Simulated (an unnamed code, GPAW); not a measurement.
# Calculated records

### Ballistic transport through a carbon nanotube (5, 5); one C replaced by Al, cheap and dear

The cell holds 240 atoms: 239 C and 1 Al. Its edges and angles: a = 14.780 Å, b = 14.780 Å, c = 29.514 Å, α = 90.0°, β = 90.0°, γ = 90.0°. Regions: left lead, 100 atoms (100 C); channel, 40 atoms (39 C and 1 Al); right lead, 100 atoms (100 C). Vacuum lies along a and b. The structure is stacked along c, and the current runs across the ab planes.

```
method                                             : GPAW LCAO, PAW setups; Landauer transmission from Green's functions with principal layers (ASE), zero bias (and 1 further level or step)
program                                            : GPAW 26.7.0
settings of one run                                : szp(dzp) basis, PBE, grid spacing 0.2 Å, smearing width 0.1 eV, energies (-3, 3, 0.075) eV, broadening 0.0001 eV, 1×1×3 SCF mesh, 15 k-points along the leads, period 7.37854 Å, temperature 200 K, bias (0.1, 0.2, 0.5, 1, 1.5, 2) V, repeats 2
notes                                              : The geometry was built from estimated bond lengths and not relaxed, so the numbers describe this model structure. The run had no spin polarisation, so a magnetic state, which chains and small molecules with open shells often have, wasn’t tested. The currents use the zero-bias T(E) throughout, which holds only while the bias is small against the distance to the nearest feature.
conductance                                        : 1.77 G₀
transmission at the Fermi level, mean of the spins : 1.77
thermopower                                        : -1.51 μV/K
```

In the szp basis the junction conducts 1.77 G₀ at 200 K, with T = 1.77 a spin at the Fermi level; the sz basis reaches that conductance within 10 %. At the Fermi level two eigenchannels carry the current (1.00 and 0.77).

Wall times in the study that this comes from, which may hold more runs than are used here (GPAW, AlC239, 240 atoms, k-mesh 1×1×3, transverse mesh 1×1), all on 1 thread of Arm Neoverse V1, shared host:

| run | level | basis | wall time |
| --- | --- | --- | --- |
| transmission | PBE, LCAO | szp(dzp) | 83 min |
| transmission | PBE, LCAO | sz(dzp) | 11 min |
| transmission | revPBE, LCAO | szp(dzp) | 83 min |
| transmission (altered settings) | PBE, LCAO | szp(dzp) | 82 min |

[Logs are printed without paths, hosts, clocks, repeated set-up lines and the standing remarks that a program may print on its own settings, such as how far it seeks lower states.]

[Hosts, paths, dates, database ids (printed as entryN), source tags and the programs' standing remarks are cut or masked in the printed files.]
